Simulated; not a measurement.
# 3-layer 1T-SnS2 (AA) in a perpendicular field, part 3 of 3

Wanted: the out-of-plane response of the 3-layer 1T-SnS2 (AA). A positive field points along +c.

Plane-wave DFT, PBE-D3(BJ), built-in PAW.

So far. Step 8 (Single point, field 0.2 V/Å): The dipole is 0.189 e·Å, and the gap 1.267 eV. Step 9 (Atoms held, field -0.2 V/Å): The dipole is -0.189 e·Å, and the gap 1.267 eV.

## (10) Atoms held, field 0.3 V/Å

The input, input.yaml:

```yaml
crystal:
  lattice:
    - [3.6678846887, 0.0, 0.0]
    - [-1.8339423443, 3.1764813185, 0.0]
    - [0.0, 0.0, 32.5940355197]
  atoms:
    - { symbol: S, position: [0.6666666667, 0.3333333333, 0.2761241392] }
    - { symbol: Sn, position: [0.0, 0.0, 0.321606234] }
    - { symbol: S, position: [0.3333333333, 0.6666666667, 0.3670142221] }
    - { symbol: S, position: [0.6666666667, 0.3333333333, 0.4546173404] }
    - { symbol: Sn, position: [0.0, 0.0, 0.5] }
    - { symbol: S, position: [0.3333333333, 0.6666666667, 0.5453826596] }
    - { symbol: S, position: [0.6666666667, 0.3333333333, 0.6329857779] }
    - { symbol: Sn, position: [0.0, 0.0, 0.678393766] }
    - { symbol: S, position: [0.3333333333, 0.6666666667, 0.7238758608] }
kpoints:
  mp_grid: { grid: [18, 18, 1] }
  band_path:
    path: [[0, 0, 0], [0.5, 0, 0], [0.33333333, 0.33333333, 0], [0, 0, 0]]
    npoints: 16
hamiltonian:
  xc: pbe
  dispersion: d3bj
scf:
  occupations: { method: fermi_dirac, width: 0.02585 }
  convergence: { dr2_threshold: 1.0e-10 }
efield:
  axis: 3
  dipole_correction: true
  ramp_position: 0.9594
  ramp_width: 0.0811
  amplitude: 0.3
output:
  write_potential: true
  write_density: true
  volumetric_format: npy
```

Started as:

```bash
> dft run input.yaml --threads 4 --pin off --max-ram 8192MiB --backend cpu --events-out ev --progress --plain --runs-dir out
```

Numbers of over 12 decimals in the logs are rounded to 6 here.

Output:

```text
[...]
Crystal: 9 atoms, lattice volume = 379.752 Å³
Basis set: ecut = 420 eV, 7405 PW (Γ)
Bands: 48, of which v1, the nominal top of the filled ones, is band 39 counted from 1 (38 counted from 0)
Symmetry: 6 space group operations
k-points: 37 of 324 (time reversal used)
[...]
k-point 0: bands = [... 35 lower, 0.1395, 0.2136, 0.4253, 0.4253, 2.3251, 2.8709, 3.3615, 3.8502, ... 5 higher]
  k-point 1: bands = [... 35 lower, 0.1738, 0.2381, 0.3210, 0.4666, 2.5177, 2.9957, 3.4117, 4.0441, ... 5 higher]
  k-point 2: bands = [... 35 lower, -0.0280, 0.2166, 0.3332, 0.5128, 2.8534, 3.1890, 3.4804, 4.4484, ... 5 higher]
  k-point 36: bands = [... 35 lower, -0.4160, -0.3879, 0.0525, 0.1096, 2.4271, 2.8915, 3.3702, 5.8248, ... 5 higher]
[key lines of the parts left out:]
SCF converged after 15 iterations
Free energy (F): -23490.998464 eV
Fermi energy:    1.090316 eV
Dipole field:    D = 0.135320 V/Å  (p = 0.283989 e·Å, saw-weighted, corrected)
```

The job ended after 71 s (4 threads of Intel Xeon at 2.50GHz (Skylake/Cascade Lake), shared host; peak memory 1.1 GiB).

The dipole is 0.284 e·Å, and the gap 1.106 eV.

## (11) Atoms held, field -0.3 V/Å

input.yaml, as its differences from that of step 10:

```diff
@@ -31,3 +31,3 @@
   ramp_width: 0.0811
-  amplitude: 0.3
+  amplitude: -0.3
 output:
```

Output:

```text
[...]
Crystal: 9 atoms, lattice volume = 379.752 Å³
Basis set: ecut = 420 eV, 7405 PW (Γ)
Bands: 48, of which v1, the nominal top of the filled ones, is band 39 counted from 1 (38 counted from 0)
Symmetry: 6 space group operations
k-points: 37 of 324 (time reversal used)
[...]
k-point 0: bands = [... 35 lower, 0.1389, 0.2130, 0.4248, 0.4248, 2.3246, 2.8704, 3.3610, 3.8497, ... 5 higher]
  k-point 1: bands = [... 35 lower, 0.1732, 0.2375, 0.3205, 0.4660, 2.5172, 2.9951, 3.4111, 4.0436, ... 5 higher]
  k-point 2: bands = [... 35 lower, -0.0285, 0.2160, 0.3326, 0.5123, 2.8529, 3.1884, 3.4799, 4.4479, ... 5 higher]
  k-point 36: bands = [... 35 lower, -0.4165, -0.3884, 0.0519, 0.1090, 2.4265, 2.8909, 3.3697, 5.8242, ... 5 higher]
[key lines of the parts left out:]
SCF converged after 15 iterations
Free energy (F): -23490.998464 eV
Fermi energy:    1.089779 eV
Dipole field:    D = -0.135320 V/Å  (p = -0.283989 e·Å, saw-weighted, corrected)
```

Wall time 74 s (4 threads); peak memory 1.1 GiB; 4.6 min of CPU time.

The dipole is -0.284 e·Å, and the gap 1.106 eV.

## (12) Atoms held, field 0.4 V/Å

input.yaml, as its differences from that of step 11:

```diff
@@ -29,5 +29,5 @@
   dipole_correction: true
-  ramp_position: 0.9594
-  ramp_width: 0.0811
-  amplitude: -0.3
+  ramp_position: 0.931
+  ramp_width: 0.1381
+  amplitude: 0.4
 output:
```

Output:

```text
[...]
Crystal: 9 atoms, lattice volume = 379.752 Å³
Basis set: ecut = 420 eV, 7405 PW (Γ)
Bands: 48, of which v1, the nominal top of the filled ones, is band 39 counted from 1 (38 counted from 0)
Symmetry: 6 space group operations
k-points: 37 of 324 (time reversal used)
[...]
k-point 0: bands = [... 35 lower, 0.1587, 0.2432, 0.5087, 0.5087, 2.2699, 2.8758, 3.4020, 3.7645, ... 5 higher]
  k-point 1: bands = [... 35 lower, 0.1744, 0.2806, 0.3907, 0.5492, 2.4555, 2.9999, 3.4603, 3.9575, ... 5 higher]
  k-point 2: bands = [... 35 lower, -0.0058, 0.2141, 0.3653, 0.5944, 2.7743, 3.1880, 3.5510, 4.3609, ... 5 higher]
  k-point 36: bands = [... 35 lower, -0.4274, -0.3897, 0.0952, 0.1679, 2.3733, 2.8858, 3.4214, 5.7671, ... 5 higher]
[key lines of the parts left out:]
SCF converged after 14 iterations
Free energy (F): -23491.031607 eV
Fermi energy:    1.088167 eV
Dipole field:    D = 0.180537 V/Å  (p = 0.378883 e·Å, saw-weighted, corrected)
```

Elapsed: 73 s, on 4 threads; peak memory 1.1 GiB.

The dipole is 0.379 e·Å, and the gap 0.942 eV.

## (13) Atoms held, field -0.4 V/Å

input.yaml, as its differences from that of step 12:

```diff
@@ -31,3 +31,3 @@
   ramp_width: 0.1381
-  amplitude: 0.4
+  amplitude: -0.4
 output:
```

Output:

```text
[...]
Crystal: 9 atoms, lattice volume = 379.752 Å³
Basis set: ecut = 420 eV, 7405 PW (Γ)
Bands: 48, of which v1, the nominal top of the filled ones, is band 39 counted from 1 (38 counted from 0)
Symmetry: 6 space group operations
k-points: 37 of 324 (time reversal used)
[...]
k-point 0: bands = [... 35 lower, 0.1594, 0.2439, 0.5094, 0.5094, 2.2707, 2.8765, 3.4027, 3.7652, ... 5 higher]
  k-point 1: bands = [... 35 lower, 0.1751, 0.2813, 0.3914, 0.5499, 2.4562, 3.0006, 3.4610, 3.9582, ... 5 higher]
  k-point 2: bands = [... 35 lower, -0.0051, 0.2148, 0.3660, 0.5951, 2.7750, 3.1887, 3.5518, 4.3616, ... 5 higher]
  k-point 36: bands = [... 35 lower, -0.4267, -0.3890, 0.0960, 0.1687, 2.3740, 2.8865, 3.4221, 5.7679, ... 5 higher]
[key lines of the parts left out:]
SCF converged after 14 iterations
Free energy (F): -23491.031607 eV
Fermi energy:    1.088883 eV
Dipole field:    D = -0.180541 V/Å  (p = -0.378890 e·Å, saw-weighted, corrected)
```

The job ended after 71 s (4 threads; peak memory 1.1 GiB; 4.5 min of CPU time).

The dipole is -0.379 e·Å, and the gap 0.942 eV.

## (14) Response, atoms held

This step: plane-wave DFT, PBE-D3(BJ), built-in PAW; response to a field along the normal, atoms held.

The dipoles give the slope, and the difference of two potentials shows where the field is screened.

This step gave:

```yaml
equivalent_conductor_thickness_p_eps_0ae: 14.69 Å
distance_between_the_outer_atoms: 14.59 Å
```

Dipole of the cell against applied field:

| applied field (V/Å) | dipole of the cell (e·Å) |
| --- | --- |
| -0.400 | -0.379 |
| -0.300 | -0.284 |
| -0.200 | -0.189 |
| -0.100 | -0.0946 |
| -0.050 | -0.0473 |
| 0.000 | 1.0e-6 |
| 0.050 | 0.0473 |
| 0.100 | 0.0946 |
| 0.200 | 0.189 |
| 0.300 | 0.284 |
| 0.400 | 0.379 |

Local field over the applied field, running mean. From the potentials at -0.05 and 0.05 V/Å; running mean over 2.8 Å. Local field over applied field against z:

z (Å), local field over applied field and a bar:
```
      4.5      0.999 ##############################
      5.0      0.997 ##############################
      5.5      0.990 ##############################
      6.0      0.970 #############################
      6.5      0.920 ###########################
      7.0      0.819 ########################
      7.5      0.675 ####################
      8.0      0.512 ###############
      8.5      0.349 #########
      9.0      0.215 #####
      9.5      0.124 ##
     10.0      0.074 #
     10.5      0.058 
     11.0      0.070 #
     11.5      0.105 ##
     12.0      0.153 ###
     12.5      0.204 #####
     13.0      0.241 ######
     13.5      0.250 ######
     14.0      0.227 ######
     14.5      0.181 ####
     15.0      0.128 ##
     15.5      0.084 #
     16.0      0.057 
     16.5      0.054 
     17.0      0.077 #
     17.5      0.118 ##
     18.0      0.171 ####
     18.5      0.220 #####
     19.0      0.248 ######
     19.5      0.245 ######
     20.0      0.213 #####
     20.5      0.163 ###
     21.0      0.113 ##
     21.5      0.076 #
     22.0      0.058 
     22.5      0.069 
     23.0      0.112 ##
     23.5      0.194 ####
     24.0      0.321 ########
     24.5      0.480 ##############
     25.0      0.645 ###################
     25.5      0.794 ########################
     26.0      0.905 ###########################
     26.5      0.964 #############################
     27.0      0.987 ##############################
     27.5      0.996 ##############################
     28.0      0.999 ##############################
```

The induced electron density oscillates, so the rows of the table below give means over windows of 2.9 Å about each position, cut where the curve ends. Its maxima inside the range that stand out by 2 % of the span (Å: e/Å³ per V/Å): 8.1: 0.00358, 11.0: 9.7e-4, 14.1: 0.00189, 16.8: 8.8e-4, 19.8: 0.0019, 22.6: 9.3e-4. Its minima: 10.0: -9.3e-4, 12.7: -0.0019, 15.8: -8.8e-4, 18.5: -0.00189, 21.6: -9.7e-4, 24.5: -0.00358.

Electrons, planar mean, per unit field. Induced electron density against z; means over each step:

| z (Å) | induced electron density (e/Å³ per V/Å) |
| --- | --- |
| 5.51 | 1.4e-4 |
| 8.41 | 0.00169 |
| 11.31 | -4.3e-4 |
| 14.21 | 4.4e-4 |
| 17.11 | -4.4e-4 |
| 20.01 | 4.3e-4 |
| 22.91 | -6.4e-4 |
| 25.81 | -0.00118 |

The smaller of the gaps on the path and on the k-mesh, counted as 0 under 0.03 eV. Table of gap by applied field:

| applied field (V/Å) | gap (eV) |
| --- | --- |
| -0.400 | 0.942 |
| -0.300 | 1.11 |
| -0.200 | 1.27 |
| -0.100 | 1.40 |
| -0.050 | 1.44 |
| 0.000 | 1.46 |
| 0.050 | 1.44 |
| 0.100 | 1.40 |
| 0.200 | 1.27 |
| 0.300 | 1.11 |
| 0.400 | 0.942 |

By hand: between -0.05 and 0.05 V/Å the dipole changes by 0.09458 e·Å, a slope of 0.9458 e·Å²/V. A perfect conductor of thickness t has p = ε₀AEt, so t = 180.95 × 0.9458 / 11.651 = 14.69 Å (e/ε₀ = 180.95 V·Å, A in Å²).

The induced dipole is that of a conductor 14.69 Å thick.

## (15) Outcome

```yaml
gap_without_field: 1.46 eV
ionisation_energy_upper_face: 6.67 eV
electron_affinity_upper_face: 5.21 eV
equivalent_conductor_thickness_atoms_held: 14.7 Å
```

What this shows: The induced dipole equals that of a perfect conductor 14.69 Å thick, while the outer atoms lie 14.59 Å apart; an out-of-plane ε follows only once a thickness t is chosen, by 1 − 1/ε = 14.69 Å / t. The gap goes from 1.46 eV to 0.94 eV at -0.4 V/Å. With the field reversed the gap is 0.94 eV at 0.4 V/Å. Semilocal functionals give gaps that are too small, and excitons are not included. Atoms moved by up to 1.6 Å in the relaxation, so the end structure is to be read from its coordinates and not from the name. Spin-orbit coupling is left out, which matters for the bands of elements this heavy.

[Logs are printed without paths, hosts, clocks, repeated set-up lines and the standing remarks that a program may print on its own settings, such as how far it seeks lower states.]

[Hosts, paths, dates, database ids (printed as entryN), source tags and the programs' standing remarks are cut or masked in the printed files.]

[Maps of the electrostatic potential energy from the program leave out the sawtooth potential of an applied field or a dipole correction, so their vacuum need not be flat; planar profiles and work functions include it.]
